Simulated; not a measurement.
**Simulated STM of Ru(0001)-(2x1)-Si surface alloy**

What would an STM show on Ru(0001)-(2x1)-Si surface alloy at several biases?

Main program and level: unnamed code; plane-wave DFT, PBE-D3(BJ), built-in PAW, in the first sound run; inputs show where later runs differ.

**1. The starting structure**

The cell holds 8 atoms: 7 Ru and 1 Si. Its edges and angles: a = 5.400 Å, b = 2.700 Å, c = 23.715 Å, α = 90.0°, β = 90.0°, γ = 60.0°. Vacuum lies along c.

**2. Relaxing the slab**

The structure is relaxed first, because levels and dipoles at a surface follow the positions of the outer atoms.

input.yaml reads:

```yaml
crystal:
  lattice:
    - [5.4, 0.0, 0.0]
    - [1.35, 2.3382685902, 0.0]
    - [0.0, 0.0, 23.7152]
  atoms:
    - { symbol: Ru, position: [0.33333333, 0.66666667, 0.3584199163] }
    - { symbol: Ru, position: [0.83333333, 0.66666667, 0.3584199163] }
    - { symbol: Ru, position: [0.0, 0.0, 0.4485899339] }
    - { symbol: Ru, position: [0.5, 0.0, 0.4485899339] }
    - { symbol: Ru, position: [0.33333333, 0.66666667, 0.5387599514] }
    - { symbol: Ru, position: [0.83333333, 0.66666667, 0.5387599514] }
    - { symbol: Ru, position: [0.0, 0.0, 0.628929969] }
    - { symbol: Si, position: [0.5, 0.0, 0.6415800837] }
kpoints:
  mp_grid: { grid: [6, 12, 1] }
hamiltonian:
  xc: pbe
  dispersion: d3bj
scf:
  occupations: { method: fermi_dirac, width: 0.1 }
  convergence: { dr2_threshold: 1.0e-08 }
efield:
  axis: 3
  dipole_correction: true
  ramp_position: 0.97
  ramp_width: 0.06
relax:
  f_tol: 0.015
  max_steps: 90
  constraints: [{ sites: [0, 1, 2, 3] }]
output:
  write_potential: true
  write_density: true
  volumetric_format: npy
```

Launch:

```bash
> dft run input.yaml --threads 2 --pin off --max-ram 3072MiB --backend cpu --events-out ev --progress --plain --runs-dir out
```

Numbers of over 12 decimals in the logs are rounded to 6 here.

What it wrote:

```text
Engine: dft, x86_64-unknown-linux-gnu
Pseudopotentials: kind: paw
Pseudopotential: Ru, paw, valence charge 16, recommended cutoff 420 eV (normal), Ru.paw
Pseudopotential: Si, paw, valence charge 4, recommended cutoff 420 eV (normal), Si.paw
Functional definition: PBE
  parameter kappa = 0.804
  parameter beta = 0.066725
  exchange = pbe_x(kappa = kappa, mu = beta*pi^2/3)
  correlation = pbe_c(beta = beta)
Crystal: 8 atoms, lattice volume = 299.444 Å³
Basis set: ecut = 420 eV, 5873 PW (Γ), exchange–correlation on 80×40×320 points (8 copies of the dense FFT grid, shifted against one another)
Bands: 70, of which v1, the nominal top of the filled ones, is band 58 counted from 1 (57 counted from 0)
Symmetry: 2 space group operations
Space group: Pm (ITA 6), of the structure as read, at distance tolerance 6.7e-5 Å
k-points: 25 of 72 (time reversal used)
Non-local potential: Ru, projectors of the file, l = 0: 3, l = 1: 2, l = 2: 2, l = 3: 1
Non-local potential: Si, projectors of the file, l = 0: 2, l = 1: 2, l = 2: 2
PAW form: soft (Blöchl's): semilocal exchange-correlation on the pseudo side does not see the compensation charge
PAW one-centre angular grid: Ru, 590 points (default); XC on 64 Gauss nodes
PAW one-centre angular grid: Si, 110 points (default); XC on 64 Gauss nodes
Initial density: superposition of atomic densities (neutral atoms: chi_scale 0, normalization atom), corrected by the library's trained network
Initial wavefunctions: pseudopotential atomic-orbital guess
Functional: x = pbe(κ = 0.804, μ = 0.219515), c = pbe(β = 0.066725)
SCF iter   1: F=—  HF=-41787.170833 eV  |F-HF|=—  |Δ(HF+E_count)|=         —  Δρ=1.49e-2  dr2=7.12e0  ethr=1.77e-3  p=0.059 e·Å  D=3.59e-2 V/Å  ΔV_dip=-0.85 eV  dr2_dipole=2.52e0  V_vac-E_F(+/−)=4.02/4.87 eV  ⟨swp⟩=8.6  Hψ=7922  notcnv=0
efield: sawtooth ramp at fractional position 0.9700 (set: `efield.ramp_position`, or a place that a band, a saddle search or an elastic batch's reference lends), width 0.0600; the density the first Hamiltonian is built on has a dipole p = 0.059 e·Å; the dipole correction subtracts the counter field D = 3.59e-2 V/Å, which shifts the + side's vacuum level by -0.85 eV against the − side's; the planar-averaged density in the ramp window peaks in size at 1.3e-5 e/Å³
preconditioner: auto → LDOS  [metal: Δε(μ)=0.025 eV  Ē_g=4.534 eV  σ=0.100 eV  W_gap=0.06  n_scr=48 (ndim 8)  ℏωp=16.6 eV  f_vac=0.566  D(μ)=7.24/eV (n_scr^D=40)  β→1.0]
SCF iter   2: F=—  HF=-41787.064180 eV  |F-HF|=—  |Δ(HF+E_count)|=   1.07e-1  Δρ=6.76e-3  dr2=3.82e-1  ethr=1.77e-3  p=0.026 e·Å  D=1.60e-2 V/Å  ΔV_dip=-0.38 eV  dr2_dipole=7.03e-2  V_vac-E_F(+/−)=4.59/4.97 eV  ⟨swp⟩=1.8  Hψ=2088  notcnv=0  defer=1
SCF iter   3: F=—  HF=-41787.054227 eV  |F-HF|=—  |Δ(HF+E_count)|=   9.95e-3  Δρ=2.30e-3  dr2=3.27e-2  ethr=3.29e-4  p=0.031 e·Å  D=1.90e-2 V/Å  ΔV_dip=-0.45 eV  dr2_dipole=5.90e-3  V_vac-E_F(+/−)=4.60/5.05 eV  ⟨swp⟩=1.8  Hψ=1838  notcnv=0  defer=1
SCF iter   4: F=—  HF=-41787.051629 eV  |F-HF|=—  |Δ(HF+E_count)|=   2.60e-3  Δρ=3.68e-4  dr2=1.57e-3  ethr=2.82e-5  p=0.031 e·Å  D=1.85e-2 V/Å  ΔV_dip=-0.44 eV  dr2_dipole=2.69e-4  V_vac-E_F(+/−)=4.62/5.06 eV  ⟨swp⟩=2.0  Hψ=2309  notcnv=0  defer=1
SCF iter   5: F=—  HF=-41787.051654 eV  |F-HF|=—  |Δ(HF+E_count)|=   2.54e-5  Δρ=8.38e-5  dr2=4.80e-5  ethr=1.36e-6  p=0.030 e·Å  D=1.83e-2 V/Å  ΔV_dip=-0.43 eV  dr2_dipole=4.60e-7  V_vac-E_F(+/−)=4.64/5.07 eV  ⟨swp⟩=2.0  Hψ=2429  notcnv=0  defer=1
SCF iter   6: F=—  HF=-41787.051666 eV  |F-HF|=—  |Δ(HF+E_count)|=   1.16e-5  Δρ=4.48e-5  dr2=1.39e-5  ethr=4.14e-8  p=0.030 e·Å  D=1.84e-2 V/Å  ΔV_dip=-0.44 eV  dr2_dipole=3.87e-7  V_vac-E_F(+/−)=4.65/5.08 eV  ⟨swp⟩=2.7  Hψ=3284  notcnv=0  defer=1
SCF iter   7: F=—  HF=-41787.051663 eV  |F-HF|=—  |Δ(HF+E_count)|=   2.68e-6  Δρ=1.93e-5  dr2=3.22e-6  ethr=1.20e-8  p=0.030 e·Å  D=1.84e-2 V/Å  ΔV_dip=-0.44 eV  dr2_dipole=8.25e-10  V_vac-E_F(+/−)=4.65/5.09 eV  ⟨swp⟩=2.6  Hψ=2978  notcnv=0  defer=1
SCF iter   8: F=—  HF=-41787.051662 eV  |F-HF|=—  |Δ(HF+E_count)|=   8.15e-7  Δρ=8.70e-6  dr2=2.78e-7  ethr=2.78e-9  p=0.030 e·Å  D=1.84e-2 V/Å  ΔV_dip=-0.44 eV  dr2_dipole=3.16e-8  V_vac-E_F(+/−)=4.65/5.09 eV  ⟨swp⟩=2.2  Hψ=2599  notcnv=0  defer=1
SCF iter   9: F=—  HF=-41787.051663 eV  |F-HF|=—  |Δ(HF+E_count)|=   5.90e-7  Δρ=2.71e-6  dr2=1.69e-8  ethr=2.40e-10  p=0.030 e·Å  D=1.84e-2 V/Å  ΔV_dip=-0.44 eV  dr2_dipole=2.54e-11  V_vac-E_F(+/−)=4.65/5.09 eV  ⟨swp⟩=2.6  Hψ=3101  notcnv=0  defer=1
SCF iter  10: F=-41787.051663 eV  HF=-41787.051663 eV  |F-HF|=2.10e-8  |Δ(HF+E_count)|=   1.90e-7  Δρ=9.24e-7  dr2=3.13e-9  ethr=8.62e-12  p=0.030 e·Å  D=1.84e-2 V/Å  ΔV_dip=-0.44 eV  dr2_dipole=1.63e-11  V_vac-E_F(+/−)=4.65/5.09 eV  ⟨swp⟩=10.8  Hψ=13240  notcnv=0
SCF 1 converged in 10 iterations: F = -41787.051663 eV  dr2 = 3.13e-9
  greatest PAW one-centre occupation: 0.998 electrons in one spin orbital (limit 2), on the Ru atom at site 6 (counted from 0), in its partial waves of l = 0
relax step   1: F+E_penalty+E_count = -41787.05166315 eV  Δ(F+E_penalty+E_count) = +0.000e0 eV  max|allowed force component| = 1.587e0 eV/Å  Δτ_max = 0.0000 Å  (10 SCF iters, accepted)
Initial density: handed on by an earlier stage of this run
Initial wavefunctions: those handed on with the density
iter 1 solved again at ethr=1.49e-4 eV; its pass at ethr=3.10e-3 eV (dr2=1.73e-1 eV) is discarded
SCF iter   1: F=—  HF=-41787.351938 eV  |F-HF|=—  |Δ(HF+E_count)|=         —  Δρ=3.99e-3  dr2=2.49e-1  ethr=1.49e-4  p=0.030 e·Å  D=1.84e-2 V/Å  ΔV_dip=-0.44 eV  dr2_dipole=5.42e-2  V_vac-E_F(+/−)=4.67/5.10 eV  ⟨swp⟩=2.0  Hψ=6540  notcnv=0  defer=1
efield: sawtooth ramp at fractional position 0.9700 (set: `efield.ramp_position`, or a place that a band, a saddle search or an elastic batch's reference lends), width 0.0600; the density the first Hamiltonian is built on has a dipole p = 0.030 e·Å; the dipole correction subtracts the counter field D = 1.84e-2 V/Å, which shifts the + side's vacuum level by -0.44 eV against the − side's; the planar-averaged density in the ramp window peaks in size at 2.2e-6 e/Å³
eigensolver tolerance schedule calibrated: the retry pair's looser diagonalisation under-reported the residual by θ = 0.30 (0.23/decade); ethr = c·dr2/N_el runs at the constant in force after the calibration composes with the one it found (an armed cap, an earlier calibration), c = 1.9e-2
preconditioner: auto → LDOS  [metal: Δε(μ)=0.018 eV  Ē_g=4.574 eV  σ=0.100 eV  W_gap=0.04  n_scr=48 (ndim 8)  ℏωp=16.6 eV  f_vac=0.569  D(μ)=7.82/eV (n_scr^D=42)  β→1.0]
[...]
SCF iter   7: F=—  HF=-41787.460913 eV  |F-HF|=—  |Δ(HF+E_count)|=   7.80e-7  Δρ=2.01e-5  dr2=3.13e-6  ethr=6.22e-9  p=0.036 e·Å  D=2.18e-2 V/Å  ΔV_dip=-0.52 eV  dr2_dipole=3.26e-7  V_vac-E_F(+/−)=4.61/5.12 eV  ⟨swp⟩=2.6  Hψ=2914  notcnv=0  defer=2
SCF iter   8: F=—  HF=-41787.460914 eV  |F-HF|=—  |Δ(HF+E_count)|=   1.18e-6  Δρ=5.49e-6  dr2=1.58e-7  ethr=2.70e-9  p=0.036 e·Å  D=2.18e-2 V/Å  ΔV_dip=-0.52 eV  dr2_dipole=4.65e-8  V_vac-E_F(+/−)=4.60/5.12 eV  ⟨swp⟩=2.1  Hψ=2624  notcnv=0  defer=2
SCF iter   9: F=—  HF=-41787.460914 eV  |F-HF|=—  |Δ(HF+E_count)|=   1.91e-7  Δρ=2.21e-6  dr2=3.14e-8  ethr=1.36e-10  p=0.036 e·Å  D=2.19e-2 V/Å  ΔV_dip=-0.52 eV  dr2_dipole=3.77e-9  V_vac-E_F(+/−)=4.60/5.12 eV  ⟨swp⟩=3.1  Hψ=3674  notcnv=0  defer=2
SCF iter  10: F=-41787.460914 eV  HF=-41787.460914 eV  |F-HF|=2.31e-9  |Δ(HF+E_count)|=   6.73e-8  Δρ=8.58e-7  dr2=6.25e-9  ethr=8.62e-12  p=0.036 e·Å  D=2.19e-2 V/Å  ΔV_dip=-0.52 eV  dr2_dipole=8.85e-11  V_vac-E_F(+/−)=4.60/5.12 eV  ⟨swp⟩=10.8  Hψ=13004  notcnv=0
SCF 3 converged in 10 iterations: F = -41787.460914 eV  dr2 = 6.25e-9
relax step   3: F+E_penalty+E_count = -41787.46091420 eV  Δ(F+E_penalty+E_count) = -1.231e-1 eV  max|allowed force component| = 1.457e-1 eV/Å  Δτ_max = 0.1980 Å  (10 SCF iters, accepted)
[...]
relax step   4: F+E_penalty+E_count = -41787.46592264 eV  Δ(F+E_penalty+E_count) = -5.008e-3 eV  max|allowed force component| = 4.388e-2 eV/Å  Δτ_max = 0.0299 Å  (8 SCF iters, accepted)
[...]
relax step   5: F+E_penalty+E_count = -41787.46627641 eV  Δ(F+E_penalty+E_count) = -3.538e-4 eV  max|allowed force component| = 4.769e-2 eV/Å  Δτ_max = 0.0177 Å  (7 SCF iters, accepted)
SCF iter   1: F=—  HF=-41787.466884 eV  |F-HF|=—  |Δ(HF+E_count)|=         —  Δρ=4.73e-4  dr2=5.64e-4  ethr=1.18e-5  p=0.037 e·Å  D=2.25e-2 V/Å  ΔV_dip=-0.53 eV  dr2_dipole=1.22e-5  V_vac-E_F(+/−)=4.60/5.13 eV  ⟨swp⟩=2.0  Hψ=3149  notcnv=0  defer=2
efield: sawtooth ramp at fractional position 0.9700 (set: `efield.ramp_position`, or a place that a band, a saddle search or an elastic batch's reference lends), width 0.0600; the density the first Hamiltonian is built on has a dipole p = 0.037 e·Å; the dipole correction subtracts the counter field D = 2.25e-2 V/Å, which shifts the + side's vacuum level by -0.53 eV against the − side's; the planar-averaged density in the ramp window peaks in size at 2.6e-6 e/Å³
preconditioner: auto → LDOS  [metal: Δε(μ)=0.029 eV  Ē_g=4.652 eV  σ=0.100 eV  W_gap=0.07  n_scr=48 (ndim 8)  ℏωp=16.6 eV  f_vac=0.574  D(μ)=7.76/eV (n_scr^D=42)  β→1.0]
SCF iter   2: F=—  HF=-41787.466795 eV  |F-HF|=—  |Δ(HF+E_count)|=   8.86e-5  Δρ=2.85e-4  dr2=2.12e-4  ethr=4.86e-7  p=0.037 e·Å  D=2.25e-2 V/Å  ΔV_dip=-0.53 eV  dr2_dipole=1.30e-6  V_vac-E_F(+/−)=4.60/5.13 eV  ⟨swp⟩=3.0  Hψ=3757  notcnv=0  defer=2
SCF iter   3: F=—  HF=-41787.466730 eV  |F-HF|=—  |Δ(HF+E_count)|=   6.55e-5  Δρ=5.28e-5  dr2=1.35e-5  ethr=1.82e-7  p=0.037 e·Å  D=2.25e-2 V/Å  ΔV_dip=-0.53 eV  dr2_dipole=1.43e-7  V_vac-E_F(+/−)=4.60/5.13 eV  ⟨swp⟩=2.4  Hψ=3081  notcnv=0  defer=2
SCF iter   4: F=—  HF=-41787.466712 eV  |F-HF|=—  |Δ(HF+E_count)|=   1.78e-5  Δρ=1.92e-5  dr2=2.34e-6  ethr=1.16e-8  p=0.037 e·Å  D=2.25e-2 V/Å  ΔV_dip=-0.53 eV  dr2_dipole=6.41e-9  V_vac-E_F(+/−)=4.60/5.13 eV  ⟨swp⟩=3.0  Hψ=3528  notcnv=0  defer=2
SCF iter   5: F=—  HF=-41787.466701 eV  |F-HF|=—  |Δ(HF+E_count)|=   1.12e-5  Δρ=4.64e-6  dr2=1.04e-7  ethr=2.02e-9  p=0.037 e·Å  D=2.25e-2 V/Å  ΔV_dip=-0.53 eV  dr2_dipole=6.01e-9  V_vac-E_F(+/−)=4.60/5.13 eV  ⟨swp⟩=2.0  Hψ=2509  notcnv=0  defer=2
SCF iter   6: F=—  HF=-41787.466701 eV  |F-HF|=—  |Δ(HF+E_count)|=   1.07e-7  Δρ=1.59e-6  dr2=1.71e-8  ethr=9.00e-11  p=0.037 e·Å  D=2.25e-2 V/Å  ΔV_dip=-0.53 eV  dr2_dipole=9.97e-10  V_vac-E_F(+/−)=4.60/5.13 eV  ⟨swp⟩=3.3  Hψ=3551  notcnv=0  defer=2
SCF iter   7: F=-41787.466701 eV  HF=-41787.466701 eV  |F-HF|=4.33e-9  |Δ(HF+E_count)|=   3.36e-8  Δρ=5.22e-7  dr2=8.87e-10  ethr=8.62e-12  p=0.037 e·Å  D=2.25e-2 V/Å  ΔV_dip=-0.53 eV  dr2_dipole=5.69e-11  V_vac-E_F(+/−)=4.60/5.13 eV  ⟨swp⟩=10.6  Hψ=12829  notcnv=0
SCF 6 converged in 7 iterations: F = -41787.466701 eV  dr2 = 8.87e-10
relax step   6: F+E_penalty+E_count = -41787.46670072 eV  Δ(F+E_penalty+E_count) = -4.243e-4 eV  max|allowed force component| = 9.039e-3 eV/Å  Δτ_max = 0.0082 Å  (7 SCF iters, accepted)
NSCF: frozen V_eff on 25 k-points
the band table was solved once a step of the walk had ended and its energy, with any forces and stress, was formed, with the checks that follow a solve (7563 applications of the Hamiltonian). They found nothing against the state; the energy, forces and stress were not computed again (output.eigenvalues in the input reference)
SCF converged after 7 iterations
Free energy (F): -41787.466701 eV
Harris-Foulkes:  -41787.466701 eV  (|F-HF|=4.33e-9)
Internal energy: -41787.203813 eV  (E = F + TS)
E sigma→0 (E₀):  -41787.335257 eV
Entropy (-TS):   -0.262887 eV (-32.861 meV/atom)
Fermi energy:    4.940692 eV
Dipole field:    D = 0.022498 V/Å  (p = 0.037230 e·Å, saw-weighted, corrected)
Work function:   Φ+ = 4.5976 eV   Φ− = 5.1311 eV
Levels:          The Fermi level and band energies are counted from a zero that moves with the ramp; work functions are not
--- Per-component energies (eV) ---
  E_band       = -2437.889791
  E_kinetic    = 3636.640069
  E_local      = -178728.377294  (includes V_loc(G=0)·N_el)
  E_nonlocal   = 2430.204174
  E_hartree    = 86747.103252
  E_xc         = -1384.742871
  E_vxc        = -1715.387634  (∫ρ·V_xc dr)
  E_paw        = -24739.219197  (= ΣΔE_a)
  E_vpaw       = -1556.449641  (= ΣTr[D̂ρ^β])
  E_aug_tail   = -0.001348  (compensation charges beyond the density's cutoff)
  E_efield     = 0.000419  (sawtooth field / dipole correction)
  E_vefield    = 1.280635  (∫n·V_field dr)
  E_ewald      = 70254.759446
  E_disp       = -3.570463  (pairwise vdW)
  E_smearing   = -0.262887  (= −TS)
  E_closure    = -0.000000  (closes the sum)
  Σ components = -41787.466701   (vs F -41787.466701, Δ=0.00e0)
--- Forces (eV/Å), atoms counted from 1 ---
  atom   1  Ru     0.02640062    -0.01524240     0.52879357
  atom   2  Ru    -0.01139127     0.00657675     0.87595227
  atom   3  Ru    -0.11219903     0.06477814    -0.92917974
  atom   4  Ru     0.08265543    -0.04772113    -0.48585084
  atom   5  Ru     0.00407179    -0.00235085     0.00036232
  atom   6  Ru     0.00688569    -0.00397546     0.00602569
  atom   7  Ru     0.00193686    -0.00111824     0.00903927
  atom   8  Si     0.00165766    -0.00095705    -0.00514818
  max |Σ_I F_I| component: 1.78e-5 eV/Å
--- Band table (eV; the first three rows and the last of 25) ---
  k-point 0: bands = [... 54 lower, 4.0385, 4.2942, 4.7212, 5.1091, 5.2057, 5.3932, 5.5836, 5.6237, ... 8 higher]
  k-point 1: bands = [... 54 lower, 4.0726, 4.2197, 4.6962, 4.8189, 4.8990, 5.0626, 5.3602, 5.4358, ... 8 higher]
  k-point 2: bands = [... 54 lower, 3.8300, 3.9104, 4.1405, 4.3249, 4.6017, 4.9199, 5.0822, 5.3207, ... 8 higher]
  k-point 24: bands = [... 54 lower, 4.0828, 4.7766, 4.9671, 5.1252, 5.4266, 5.6553, 6.0699, 6.2510, ... 8 higher]
--- Relaxed structure (6 steps of the walk, 6 accepted, 0 SCFs on fresh bases) ---
  F+E_penalty+E_count = -41787.46670072 eV   max|allowed force component| = 9.039e-3 eV/Å
  atoms:
    - { symbol: Ru, position: [0.333333, 0.66666667, 0.358420] }
    - { symbol: Ru, position: [0.83333333, 0.66666667, 0.358420] }
    - { symbol: Ru, position: [0.0, 0.0, 0.4485899339] }
    - { symbol: Ru, position: [0.5, 0.0, 0.4485899339] }
    - { symbol: Ru, position: [0.328026, 0.671974, 0.537336] }
    - { symbol: Ru, position: [0.832360, 0.667640, 0.538295] }
    - { symbol: Ru, position: [0.013604, -0.013604, 0.629451] }
    - { symbol: Si, position: [0.498583, 0.00141721, 0.623924] }
```

It took 45 s on 2 threads of AMD EPYC 9R45, shared host; peak memory 0.81 GiB.

The steps of the relaxation:

```csv
step,energy less that of the first step (eV),largest force component (eV/Å)
1,0.0000,1.5874
2,-0.2861,1.0383
3,-0.4093,0.1457
4,-0.4143,0.0439
5,-0.4146,0.0477
6,-0.4150,0.0090
```

Forces are held to the 2 operations that the run works with; a distortion that breaks them can't arise in this run.

The atoms that moved most (Å):

```csv
atom,dx,dy,dz,length
Si8,-0.006,0.003,-0.419,0.419
Ru7,0.055,-0.032,0.012,0.065
Ru5,-0.021,0.012,-0.034,0.042
Ru6,-0.004,0.002,-0.011,0.012
```

This step gave:

```
energy at zero smearing        : -41787.3353 eV
work function, upper face      : 4.598 eV
work function, lower face      : 5.131 eV
dipole along the normal        : 0.03723 e·Å
step between the vacuum levels : -0.5336 eV
```

The relaxation took 6 steps and lowered the energy by 0.42 eV; the largest force on the free atoms ends at 0.0090 eV/Å.

The work function of the upper face is 4.60 eV.

(Part 1 of 3 ends here.)

[Logs are printed without paths, hosts, clocks, repeated set-up lines and the standing remarks that a program may print on its own settings, such as how far it seeks lower states.]

[Hosts, paths, dates, database ids (printed as entryN), source tags and the programs' standing remarks are cut or masked in the printed files.]
